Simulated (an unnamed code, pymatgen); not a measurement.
# Diffraction from Zn₂Si₃Ni with vacancies on the Si site 4

Space group P-6m2 (no. 187), a = 4.0876 Å, c = 6.0990 Å.

| site | atom | x | y | z |
| --- | --- | --- | --- | --- |
| 2h | Zn | 1/3 | 2/3 | 0.7818 |
| 1e | Ni | 2/3 | 1/3 | 0 |
| 1b | Si | 0 | 0 | 1/2 |
| 1a | Si | 0 | 0 | 0 |
| 1f | Si | 2/3 | 1/3 | 1/2 |

The structure is made up (other elements in a known structure type) and was relaxed with DFT (PBE) in that symmetry; it need not be stable.

Calculated pattern (pymatgen): kinematic powder X-ray diffraction, neutral independent atoms without anomalous dispersion, Lorentz-polarisation factor of an unpolarised beam without monochromator, no thermal factor.

Radiation: Mo Kα (mean) X-rays, λ = 0.71073 Å; lines of intensity 0.1 or more. Sites are counted in the order of the table. The series: vacancies on the Si site 4. At x = 0.2 the mixed sites hold 0.8 Si (multiplicity 1), and the other members scale with x.

Line positions don't change along the series; relative intensities do.

| 2θ (°) | hkl | x = 0 | 0.1 | 0.2 |
| --- | --- | --- | --- | --- |
| 6.68 | 001 | 15.7 | 14.3 | 12.9 |
| 11.52 | 100 | 18.0 | 19.4 | 20.9 |
| 13.33 | 101 | 5.2 | 6.2 | 7.3 |
| 13.38 | 002 | 0.3 | 0.3 | 0.2 |
| 17.70 | 102 | 100.0 | 100.0 | 100.0 |
| 20.03 | 110 | 69.2 | 68.6 | 67.9 |
| 20.13 | 003 | 0.5 | 0.6 | 0.7 |
| 21.13 | 111 | 5.9 | 5.4 | 5.0 |
| 23.16 | 200 | 3.0 | 3.2 | 3.5 |
| 23.26 | 103 | 11.2 | 11.2 | 11.2 |
| 24.13 | 201 | 1.0 | 1.2 | 1.4 |
| 24.16 | 112 | 0.3 | 0.2 | 0.1 |
| 26.85 | 202 | 29.2 | 29.2 | 29.2 |
| 26.95 | 004 | 6.9 | 6.8 | 6.7 |
| 28.55 | 113 | 1.1 | 1.3 | 1.5 |
| 29.40 | 104 | 0.8 | 0.9 | 1.0 |
| 30.80 | 210 | 2.3 | 2.5 | 2.6 |
| 30.88 | 203 | 4.4 | 4.4 | 4.4 |
| 31.56 | 211 | 0.8 | 1.0 | 1.1 |
| 33.72 | 212 | 27.5 | 27.4 | 27.4 |
| 33.81 | 114 | 19.7 | 19.4 | 19.1 |
| 33.88 | 005 | 1.2 | 1.2 | 1.1 |

Among lines that reach an intensity of 2 and stay in both lists, at x = 0.2 101 rises most in proportion (5.2 to 7.3) and 001 falls most (15.7 to 12.9). Each list is scaled to its own strongest line, so a change of that line moves all others; ratios of lines are what counts.

Q: Read x from I(101) = 6.76, I(001) = 13.61.

The ratio I(101)/I(001) runs 0.333 at 0, 0.436 at 0.1, 0.566 at 0.2. The sample's 0.497 interpolates to 0.150 on a logarithmic scale of the ratio; the value used was 0.15.

The same ends with neutrons of λ = 1.494 Å (isotropic B of 0.96 Å² (Zn), 0.77 Å² (Ni) and 0.99 Å² (Si)), 2θ from 10° to 75°, the lines of either list (24 at most); a dash means under 0.1:

```csv
2θ (°),hkl,x = 0,0.2
14.07,001,16.7,13.8
24.36,100,6.8,8.9
28.24,101,10.4,13.3
28.36,002,8.8,7.8
37.73,102,100.0,100.0
42.88,110,89.4,86.8
45.35,111,10.0,8.3
49.93,200,1.7,2.2
50.14,103,13.7,14.0
52.14,201,3.2,4.1
52.21,112,16.0,14.2
58.41,202,42.7,42.7
58.67,004,13.1,12.7
64.47,104,3.0,3.5
67.88,210,2.0,2.5
68.05,203,7.8,8.0
69.72,211,3.9,4.9
```

Wall times in the study that this comes from, which may hold more runs than are used here (Zn2Si3Ni), all on 4 threads of AMD EPYC 7B13 (Zen 3), shared host:

| program | run | level | atoms | k-mesh | cutoff | runs | wall time |
| --- | --- | --- | --- | --- | --- | --- | --- |
| pymatgen | X-ray powder pattern | – | – | – | – | 4 | 1.5 to 1.6 s each |
| pymatgen | neutron powder pattern | – | – | – | – | 2 | 1.4 s each |
| unnamed code | cell relaxation | PBE, spin-polarised | 6 | 9×9×4 | 420 eV | 1 | 1.7 min |

[Logs are printed without paths, hosts, clocks, repeated set-up lines and the standing remarks that a program may print on its own settings, such as how far it seeks lower states.]

[A formula made up here can match a known compound.]
